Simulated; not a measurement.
# Si(111) with OH on 50 % of the top atoms and H on the rest: bands and core levels

Wanted: the XPS lines and the band structure of Si(111) with OH on 50 % of the top atoms and H on the rest.

Program: an electronic-structure code. Level of theory: DFT, PBE, plane-wave PAW, scalar-relativistic; PAW set soft_1, in the first sound run; inputs show where later runs differ. Results are calculated unless marked as measured.

## (1) The starting structure

The cell holds 34 atoms: 8 H, 2 O and 24 Si. Cell: a = 7.679 Å, b = 7.679 Å, c = 24.634 Å, α = 90.0°, β = 90.0°, γ = 60.0°. It derives from Si. How the cell was made: terminated face; group: OH; share of top atoms: 0.5; rest: H; oxygen in back bonds: 0; lower face: H. Regions: ad, 6 atoms (2 O and 4 H); L1, 4 atoms (4 Si); L2, 4 atoms (4 Si); L3, 4 atoms (4 Si); mid, 4 atoms (4 Si); rest, 12 atoms (8 Si and 4 H). Vacuum lies along c.

## (2) Relaxation

Levels and vacuum steps follow bond lengths, so the atoms are relaxed first. 12 atoms are held to stand for the bulk. A dipole correction cancels the field between unlike faces.

input.yaml reads:

```yaml
crystal:
  lattice:
    - [7.6791796437, 0.0, 0.0]
    - [3.8395898218, 6.6503646517, 0.0]
    - [0.0, 0.0, 24.6337769138]
  atoms:
    - { symbol: H, position: [0.114595574, 0.0, 0.715837323] }
    - { symbol: H, position: [0.614595574, 0.0, 0.715837323] }
    - { symbol: O, position: [0.0, 0.0, 0.699599455] }
    - { symbol: O, position: [0.5, 0.0, 0.699599455] }
    - { symbol: H, position: [0.0, 0.5, 0.685391322] }
    - { symbol: H, position: [0.5, 0.5, 0.685391322] }
    - { symbol: Si, position: [0.0, 0.0, 0.629776626] }
    - { symbol: Si, position: [0.5, 0.0, 0.629776626] }
    - { symbol: Si, position: [0.0, 0.5, 0.629776626] }
    - { symbol: Si, position: [0.5, 0.5, 0.629776626] }
    - { symbol: Si, position: [0.833333333, 0.333333333, 0.597960434] }
    - { symbol: Si, position: [0.333333333, 0.333333333, 0.597960434] }
    - { symbol: Si, position: [0.833333333, 0.833333333, 0.597960434] }
    - { symbol: Si, position: [0.333333333, 0.833333333, 0.597960434] }
    - { symbol: Si, position: [0.833333333, 0.333333333, 0.502511856] }
    - { symbol: Si, position: [0.333333333, 0.333333333, 0.502511856] }
    - { symbol: Si, position: [0.833333333, 0.833333333, 0.502511856] }
    - { symbol: Si, position: [0.333333333, 0.833333333, 0.502511856] }
    - { symbol: Si, position: [0.166666667, 0.166666667, 0.470695663] }
    - { symbol: Si, position: [0.666666667, 0.166666667, 0.470695663] }
    - { symbol: Si, position: [0.166666667, 0.666666667, 0.470695663] }
    - { symbol: Si, position: [0.666666667, 0.666666667, 0.470695663] }
    - { symbol: Si, position: [0.166666667, 0.166666667, 0.375247085] }
    - { symbol: Si, position: [0.666666667, 0.166666667, 0.375247085] }
    - { symbol: Si, position: [0.166666667, 0.666666667, 0.375247085] }
    - { symbol: Si, position: [0.666666667, 0.666666667, 0.375247085] }
    - { symbol: Si, position: [0.0, 0.0, 0.343430893] }
    - { symbol: Si, position: [0.5, 0.0, 0.343430893] }
    - { symbol: Si, position: [0.0, 0.5, 0.343430893] }
    - { symbol: Si, position: [0.5, 0.5, 0.343430893] }
    - { symbol: H, position: [0.0, 0.0, 0.284162677] }
    - { symbol: H, position: [0.5, 0.0, 0.284162677] }
    - { symbol: H, position: [0.0, 0.5, 0.284162677] }
    - { symbol: H, position: [0.5, 0.5, 0.284162677] }
kpoints:
  mp_grid: { grid: [3, 3, 1] }
scf:
  occupations: { method: fermi_dirac, width: 0.02 }
  n_extra_bands: 24
hamiltonian:
  xc: pbe
  pseudopotentials: { kind: paw, paw: { folder: soft_1 } }
output:
  forces: true
  write_potential: true
  volumetric_format: []
efield:
  axis: 3
  dipole_correction: true
relax:
  f_tol: 0.03
  max_steps: 70
  constraints: [{ sites: [22, 23, 24, 25, 26, 27, 28, 29, 30, 31, 32, 33] }]
```

Run with:

```console
dft run input.yaml --threads 4 --pin off --max-ram 11264MiB --backend cpu --events-out ev --progress --plain --runs-dir out
```

Numbers of over 12 decimals in the logs are rounded to 6 here.

The program printed:

```text
scf.n_extra_bands = 24 over 58 filled bands (N_el = 116.0): the run solves 82 bands
Engine: dft, x86_64-unknown-linux-gnu
Pseudopotentials: kind: paw
Pseudopotential: H, paw, valence charge 1, recommended cutoff 420 eV (normal), soft_1/H.paw
Pseudopotential: O, paw, valence charge 6, recommended cutoff 420 eV (normal), soft_1/O.paw
Pseudopotential: Si, paw, valence charge 4, recommended cutoff 420 eV (normal), soft_1/Si.paw
Functional definition: PBE
  parameter kappa = 0.804
  parameter beta = 0.066725
  exchange = pbe_x(kappa = kappa, mu = beta*pi^2/3)
  correlation = pbe_c(beta = beta)
Crystal: 34 atoms, lattice volume = 1258.031 Å³
Basis set: ecut = 420 eV, 24545 PW (Γ), exchange–correlation on 108×108×360 points (8 copies of the dense FFT grid, shifted against one another)
Bands: 82, of which v1, the nominal top of the filled ones, is band 58 counted from 1 (57 counted from 0)
Symmetry: 2 space group operations
Space group: P1 (ITA 1), of the structure as read, at distance tolerance 1.1e-4 Å
k-points: 5 of 9 (time reversal used)
Non-local potential: H, projectors of the file, l = 0: 2, l = 1: 1
Non-local potential: O, projectors of the file, l = 0: 2, l = 1: 2, l = 2: 1
Non-local potential: Si, projectors of the file, l = 0: 2, l = 1: 2, l = 2: 1
PAW form: soft (Blöchl's): semilocal exchange-correlation on the pseudo side does not see the compensation charge
PAW one-centre angular grid: H, 110 points (default); XC on 64 Gauss nodes
PAW one-centre angular grid: O, 110 points (default); XC on 64 Gauss nodes
PAW one-centre angular grid: Si, 110 points (default); XC on 64 Gauss nodes
Initial density: superposition of atomic densities (neutral atoms: chi_scale 0, normalization atom)
Initial wavefunctions: pseudopotential atomic-orbital guess
Functional: x = pbe(κ = 0.804, μ = 0.219515), c = pbe(β = 0.066725)
SCF iter   1: F=—  HF=-16528.625335 eV  |F-HF|=—  |Δ(HF+E_count)|=         —  Δρ=4.79e-2  dr2=2.68e1  ethr=3.10e-3  p=0.000 e·Å  D=5.57e-7 V/Å  ΔV_dip=-0.00 eV  dr2_dipole=3.45e-2  V_vac-E_F(+/−)=6.30/6.30 eV  ⟨swp⟩=10.4  Hψ=2682  notcnv=0  defer=12
efield: sawtooth ramp at fractional position 0.9500 (placed from the atoms, in the widest stretch of the axis that holds none; the zero of the levels goes with the place), width 0.1000; the density the first Hamiltonian is built on has a dipole p = 0.000 e·Å; the dipole correction subtracts the counter field D = 5.57e-7 V/Å, which shifts the + side's vacuum level by -0.00 eV against the − side's; the planar-averaged density in the ramp window peaks in size at 1.5e-6 e/Å³
preconditioner: auto → Resta (q_TF=auto, 1.834 Å⁻¹)  ε∞=2.7  [insulator: Δε(μ)=1.379 eV  Ē_g=8.439 eV  σ=0.020 eV  W_gap=1.00  n_scr=134 (ndim 8)  ℏωp=11.1 eV  f_vac=0.481  D(μ)=0.00/eV (n_scr^D=0)  ε∞_Penn≈2.7  vacuum switching on, ρ_ref=5.2e-3 e/Å³]
SCF iter   2: F=—  HF=-16522.510765 eV  |F-HF|=—  |Δ(HF+E_count)|=    6.11e0  Δρ=2.38e-2  dr2=5.90e0  ethr=3.10e-3  p=-0.127 e·Å  D=-1.83e-2 V/Å  ΔV_dip=0.45 eV  dr2_dipole=6.59e-2  V_vac-E_F(+/−)=5.97/5.52 eV  ⟨swp⟩=3.6  Hψ=1107  notcnv=0  defer=81
SCF iter   3: F=—  HF=-16521.330112 eV  |F-HF|=—  |Δ(HF+E_count)|=    1.18e0  Δρ=1.01e-2  dr2=1.55e0  ethr=3.10e-3  p=0.080 e·Å  D=1.15e-2 V/Å  ΔV_dip=-0.28 eV  dr2_dipole=8.36e-2  V_vac-E_F(+/−)=4.72/5.01 eV  ⟨swp⟩=3.0  Hψ=847  notcnv=0  defer=76
SCF iter   4: F=—  HF=-16521.072979 eV  |F-HF|=—  |Δ(HF+E_count)|=   2.57e-1  Δρ=1.78e-3  dr2=3.58e-1  ethr=1.33e-3  p=-0.190 e·Å  D=-2.73e-2 V/Å  ΔV_dip=0.67 eV  dr2_dipole=1.74e-1  V_vac-E_F(+/−)=4.66/3.98 eV  ⟨swp⟩=4.2  Hψ=830  notcnv=0  defer=78
SCF iter   5: F=—  HF=-16521.025202 eV  |F-HF|=—  |Δ(HF+E_count)|=   4.78e-2  Δρ=1.26e-3  dr2=2.33e-2  ethr=3.09e-4  p=-0.007 e·Å  D=-9.67e-4 V/Å  ΔV_dip=0.02 eV  dr2_dipole=1.73e-3  V_vac-E_F(+/−)=4.30/4.28 eV  ⟨swp⟩=4.0  Hψ=540  notcnv=0  defer=79
SCF iter   6: F=—  HF=-16521.033873 eV  |F-HF|=—  |Δ(HF+E_count)|=   8.67e-3  Δρ=3.83e-4  dr2=5.52e-3  ethr=2.01e-5  p=-0.022 e·Å  D=-3.10e-3 V/Å  ΔV_dip=0.08 eV  dr2_dipole=3.15e-7  V_vac-E_F(+/−)=4.21/4.14 eV  ⟨swp⟩=4.2  Hψ=762  notcnv=0  defer=77
SCF iter   7: F=—  HF=-16521.034193 eV  |F-HF|=—  |Δ(HF+E_count)|=   3.20e-4  Δρ=1.68e-4  dr2=4.50e-4  ethr=4.76e-6  p=-0.019 e·Å  D=-2.77e-3 V/Å  ΔV_dip=0.07 eV  dr2_dipole=5.15e-5  V_vac-E_F(+/−)=4.21/4.14 eV  ⟨swp⟩=2.4  Hψ=578  notcnv=0  defer=77
SCF iter   8: F=—  HF=-16521.034295 eV  |F-HF|=—  |Δ(HF+E_count)|=   1.02e-4  Δρ=3.99e-5  dr2=4.69e-5  ethr=3.88e-7  p=-0.023 e·Å  D=-3.25e-3 V/Å  ΔV_dip=0.08 eV  dr2_dipole=6.09e-6  V_vac-E_F(+/−)=4.20/4.12 eV  ⟨swp⟩=2.0  Hψ=640  notcnv=0  defer=77
SCF iter   9: F=-16521.034296 eV  HF=-16521.034299 eV  |F-HF|=3.23e-6  |Δ(HF+E_count)|=   4.13e-6  Δρ=1.66e-5  dr2=5.34e-6  ethr=1.94e-8  p=-0.022 e·Å  D=-3.12e-3 V/Å  ΔV_dip=0.08 eV  dr2_dipole=5.11e-7  V_vac-E_F(+/−)=4.20/4.13 eV  ⟨swp⟩=13.8  Hψ=4015  notcnv=0
SCF 1 converged in 9 iterations: F = -16521.034296 eV  dr2 = 5.34e-6
  greatest PAW one-centre occupation: 0.863 electrons in one spin orbital (limit 2), on the O atom at site 3 (counted from 0), in its partial waves of l = 0
relax step   1: F+E_penalty+E_count = -16521.03429619 eV  Δ(F+E_penalty+E_count) = +0.000e0 eV  max|allowed force component| = 2.872e0 eV/Å  Δτ_max = 0.0000 Å  (9 SCF iters, dr2 threshold 2.25e-5 eV, accepted)
Initial density: handed on by an earlier stage of this run
Initial wavefunctions: those handed on with the density
iter 1 solved again at ethr=4.08e-4 eV; its pass at ethr=3.10e-3 eV (dr2=4.74e-1 eV) is discarded
SCF iter   1: F=—  HF=-16521.449630 eV  |F-HF|=—  |Δ(HF+E_count)|=         —  Δρ=8.84e-3  dr2=4.78e-1  ethr=4.08e-4  p=-0.022 e·Å  D=-3.12e-3 V/Å  ΔV_dip=0.08 eV  dr2_dipole=3.13e-4  V_vac-E_F(+/−)=4.18/4.10 eV  ⟨swp⟩=2.0  Hψ=1778  notcnv=0  defer=79
efield: sawtooth ramp at fractional position 0.9500 (handed on by an earlier solve), width 0.1000; the density the first Hamiltonian is built on has a dipole p = -0.022 e·Å; the dipole correction subtracts the counter field D = -3.12e-3 V/Å, which shifts the + side's vacuum level by +0.08 eV against the − side's; the planar-averaged density in the ramp window peaks in size at 2.3e-6 e/Å³
preconditioner: auto → Resta (q_TF=auto, 1.834 Å⁻¹)  ε∞=2.9  [insulator: Δε(μ)=1.047 eV  Ē_g=7.989 eV  σ=0.020 eV  W_gap=1.00  n_scr=134 (ndim 8)  ℏωp=11.1 eV  f_vac=0.509  D(μ)=0.00/eV (n_scr^D=0)  ε∞_Penn≈2.9  vacuum switching on, ρ_ref=4.6e-3 e/Å³]
[...]
SCF iter   4: F=—  HF=-16521.440973 eV  |F-HF|=—  |Δ(HF+E_count)|=   4.05e-7  Δρ=5.22e-6  dr2=6.34e-7  ethr=7.13e-10  p=0.027 e·Å  D=3.83e-3 V/Å  ΔV_dip=-0.09 eV  dr2_dipole=5.97e-8  V_vac-E_F(+/−)=4.00/4.09 eV  ⟨swp⟩=2.0  Hψ=549  notcnv=0  defer=77
SCF iter   5: F=-16521.440973 eV  HF=-16521.440973 eV  |F-HF|=2.26e-8  |Δ(HF+E_count)|=   3.47e-8  Δρ=9.87e-7  dr2=2.46e-8  ethr=8.62e-11  p=0.027 e·Å  D=3.83e-3 V/Å  ΔV_dip=-0.09 eV  dr2_dipole=2.46e-10  V_vac-E_F(+/−)=4.00/4.09 eV  ⟨swp⟩=9.0  Hψ=3175  notcnv=0
SCF 8 converged in 5 iterations: F = -16521.440973 eV  dr2 = 2.46e-8
relax step   8: F+E_penalty+E_count = -16521.44097289 eV  Δ(F+E_penalty+E_count) = -7.213e-6 eV  max|allowed force component| = 8.477e-3 eV/Å  Δτ_max = 0.0000 Å  (5 SCF iters, accepted)
NSCF: frozen V_eff on 5 k-points
the band table was solved once a step of the walk had ended and its energy, with any forces and stress, was formed, with the checks that follow a solve (2984 applications of the Hamiltonian). They found nothing against the state; the energy, forces and stress were not computed again (output.eigenvalues in the input reference)
WARN: The output density's exchange-correlation potential varies sharply where the density is thin. Do not read a vacuum level from v_tot or v_xc, or from such a field of the output density. On a cell that repeats whose density bears no net charge and no dipole along the vacuum's axis use v_es (v_loc + v_h of the components); under efield.dipole_correction with no amplitude use v_es + v_field, which holds any externa [...]
SCF converged after 5 iterations
Free energy (F): -16521.440973 eV
Harris-Foulkes:  -16521.440973 eV  (|F-HF|=2.26e-8)
Internal energy: -16521.440973 eV  (E = F + TS)
E sigma→0 (E₀):  -16521.440973 eV
Fermi energy:    0.288747 eV
Dipole field:    D = 0.003840 V/Å  (p = 0.026695 e·Å, saw-weighted, corrected)
Work function:   Φ+ = 3.9994 eV   Φ− = 4.0940 eV
Levels:          The Fermi level and band energies are counted from a zero that moves with the ramp; work functions are not
--- Per-component energies (eV) ---
  E_band       = -672.483918
  E_kinetic    = 1421.600676
  E_local      = -31667.586113  (includes V_loc(G=0)·N_el)
  E_nonlocal   = 657.292564
  E_hartree    = 15232.142852
  E_xc         = -1565.356877
  E_vxc        = -1414.746803  (∫ρ·V_xc dr)
  E_paw        = -12610.027373  (= ΣΔE_a)
  E_vpaw       = -133.227944  (= ΣTr[D̂ρ^β])
  E_aug_tail   = -0.005511  (compensation charges beyond the density's cutoff)
  E_efield     = 0.000051  (sawtooth field / dipole correction)
  E_vefield    = -0.107491  (∫n·V_field dr)
  E_ewald      = 12010.498758
  E_smearing   = -0.000000  (= −TS)
  E_closure    = -0.000000  (closes the sum)
  Σ components = -16521.440973   (vs F -16521.440973, Δ=0.00e0)
--- Forces (eV/Å), atoms counted from 1 ---
  atom   1  H      0.00847747    -0.00035932     0.00166640
  atom   2  H      0.00847747    -0.00035932     0.00166640
  atom   3  O     -0.00662678    -0.00194961    -0.00792778
  atom   4  O     -0.00662678    -0.00194961    -0.00792778
  atom   5  H      0.00029326    -0.00007609    -0.00573165
  atom   6  H      0.00029326    -0.00007609    -0.00573165
  atom   7  Si    -0.00494730     0.00193098     0.00327470
  atom   8  Si    -0.00494730     0.00193098     0.00327470
  atom   9  Si     0.00069090     0.00043751     0.00264190
  atom  10  Si     0.00069090     0.00043751     0.00264190
  atom  11  Si    -0.00065311    -0.00231206     0.00230958
  atom  12  Si    -0.00065311    -0.00231206     0.00230958
  atom  13  Si     0.00188553     0.00296002     0.00144836
  atom  14  Si     0.00188553     0.00296002     0.00144836
  atom  15  Si    -0.00027434    -0.00164995     0.00076879
  atom  16  Si    -0.00027434    -0.00164995     0.00076879
  atom  17  Si    -0.00273713     0.00069568    -0.00084933
  atom  18  Si    -0.00273713     0.00069568    -0.00084933
  atom  19  Si    -0.00005487     0.00097939     0.00093675
  atom  20  Si    -0.00005487     0.00097939     0.00093675
  atom  21  Si     0.00148704    -0.00058042     0.00058775
  atom  22  Si     0.00148704    -0.00058042     0.00058775
  atom  23  Si     0.00182367    -0.00642800    -0.08340670
  atom  24  Si     0.00182367    -0.00642800    -0.08340670
  atom  25  Si     0.00043656     0.00591107    -0.06780808
  atom  26  Si     0.00043656     0.00591107    -0.06780808
  atom  27  Si    -0.00054984    -0.00152533     0.84658419
  atom  28  Si    -0.00054984    -0.00152533     0.84658419
  atom  29  Si    -0.00005001     0.00145867     0.85059861
  atom  30  Si    -0.00005001     0.00145867     0.85059861
  atom  31  H      0.00042380     0.00022180    -0.77295236
  atom  32  H      0.00042380     0.00022180    -0.77295236
  atom  33  H      0.00033190     0.00029294    -0.77216073
  atom  34  H      0.00033190     0.00029294    -0.77216073
  max |Σ_I F_I| component: 8.65e-5 eV/Å
--- Band table (eV; the first three rows and the last of 5) ---
  k-point 0: bands = [... 54 lower, -0.6919, -0.6608, -0.2585, -0.2342, 0.8216, 0.8304, 0.8364, 1.3041, ... 20 higher]
  k-point 1: bands = [... 54 lower, -1.5621, -1.2995, -1.1677, -0.6525, 0.9499, 1.5349, 1.6445, 1.7477, ... 20 higher]
  k-point 2: bands = [... 54 lower, -1.5760, -1.2516, -1.1582, -0.6386, 0.9710, 1.5798, 1.5905, 1.7403, ... 20 higher]
  k-point 4: bands = [... 54 lower, -1.9034, -1.5700, -1.4721, -1.4126, 1.8920, 1.9301, 2.2925, 2.3479, ... 20 higher]
--- Relaxed structure (8 steps of the walk, 8 accepted, 0 SCFs on fresh bases) ---
  F+E_penalty+E_count = -16521.44097289 eV   max|allowed force component| = 8.477e-3 eV/Å
  atoms:
    - { symbol: H, position: [0.083254, 0.016203, 0.719196] }
    - { symbol: H, position: [0.583254, 0.016203, 0.719196] }
    - { symbol: O, position: [-0.012217, -0.00888028, 0.699823] }
    - { symbol: O, position: [0.487783, -0.00888028, 0.699823] }
    - { symbol: H, position: [0.00116937, 0.497501, 0.691764] }
    - { symbol: H, position: [0.501169, 0.497501, 0.691764] }
    - { symbol: Si, position: [-0.00047438, -0.00251566, 0.631525] }
    - { symbol: Si, position: [0.499526, -0.00251566, 0.631525] }
    - { symbol: Si, position: [0.00128012, 0.497918, 0.630707] }
    - { symbol: Si, position: [0.501280, 0.497918, 0.630707] }
    - { symbol: Si, position: [0.834672, 0.331125, 0.599376] }
    - { symbol: Si, position: [0.334672, 0.331125, 0.599376] }
    - { symbol: Si, position: [0.832983, 0.831538, 0.599546] }
    - { symbol: Si, position: [0.332983, 0.831538, 0.599546] }
    - { symbol: Si, position: [0.833702, 0.332985, 0.503497] }
    - { symbol: Si, position: [0.333702, 0.332985, 0.503497] }
    - { symbol: Si, position: [0.833177, 0.833850, 0.503482] }
    - { symbol: Si, position: [0.333177, 0.833850, 0.503482] }
    - { symbol: Si, position: [0.166714, 0.166904, 0.471023] }
    - { symbol: Si, position: [0.666714, 0.166904, 0.471023] }
    - { symbol: Si, position: [0.166797, 0.666616, 0.471122] }
    - { symbol: Si, position: [0.666797, 0.666616, 0.471122] }
    - { symbol: Si, position: [0.166666667, 0.166667, 0.375247] }
    - { symbol: Si, position: [0.666667, 0.166667, 0.375247] }
    - { symbol: Si, position: [0.166667, 0.666667, 0.375247] }
    - { symbol: Si, position: [0.666667, 0.666667, 0.375247] }
    - { symbol: Si, position: [0.0, 0.0, 0.343431] }
    - { symbol: Si, position: [0.500000, 0.0, 0.343431] }
    - { symbol: Si, position: [-2.7755575615628914e-17, 0.500000, 0.343431] }
    - { symbol: Si, position: [0.500000, 0.500000, 0.343431] }
    - { symbol: H, position: [0.0, 0.0, 0.284162677] }
    - { symbol: H, position: [0.500000, 0.0, 0.284162677] }
    - { symbol: H, position: [-2.7755575615628914e-17, 0.500000, 0.284162677] }
    - { symbol: H, position: [0.500000, 0.500000, 0.284162677] }
```

The job ended after 63 s (4 threads of Intel Xeon Platinum 8488C (Sapphire Rapids), shared host; peak memory 2.3 GiB).

Relaxation path:

| step | energy less that of the first step (eV) | largest force component (eV/Å) |
| --- | --- | --- |
| 1 | 0.0000 | 2.8722 |
| 2 | -0.3077 | 1.0992 |
| 3 | -0.3643 | 0.7577 |
| 4 | -0.3822 | 0.6454 |
| 5 | -0.3994 | 0.2970 |
| 6 | -0.4024 | 0.2681 |
| 7 | -0.4067 | 0.0062 |
| 8 | -0.4067 | 0.0085 |

The run keeps the 2 symmetry operations that it works with, so distortions that break them were not tested.

The atoms that moved most (Å):

| atom | dx | dy | dz | length |
| --- | --- | --- | --- | --- |
| H1 | -0.178 | 0.108 | 0.083 | 0.224 |
| H2 | -0.178 | 0.108 | 0.083 | 0.224 |
| H6 | -0.001 | -0.017 | 0.157 | 0.158 |
| H5 | -0.001 | -0.017 | 0.157 | 0.158 |
| O4 | -0.128 | -0.059 | 0.005 | 0.141 |
| O3 | -0.128 | -0.059 | 0.005 | 0.141 |
| Si7 | -0.013 | -0.017 | 0.043 | 0.048 |
| Si8 | -0.013 | -0.017 | 0.043 | 0.048 |

Numbers from this step:

| Item | Value |
| --- | --- |
| free energy | -16521.4410 eV |
| Fermi energy | 0.2887 eV |
| symmetry operations | 2 |
| gap on the k-mesh | 1.056 eV |
| ionisation potential, upper face | 4.522 eV |
| upper vacuum level less the lowest empty level (Kohn–Sham affinity) | 3.467 eV |
| ionisation potential, lower face | 4.617 eV |

The relaxation ends 12 meV an atom lower, with a largest force component of 0.0085 eV/Å on the free atoms.

[end of part 1 of 4]

[Logs are printed without paths, hosts, clocks, repeated set-up lines and the standing remarks that a program may print on its own settings, such as how far it seeks lower states.]

[Hosts, paths, dates, database ids (printed as entryN), source tags and the programs' standing remarks are cut or masked in the printed files.]

[Maps of the electrostatic potential energy from the program leave out the sawtooth potential of an applied field or a dipole correction, so their vacuum need not be flat; work functions include it.]
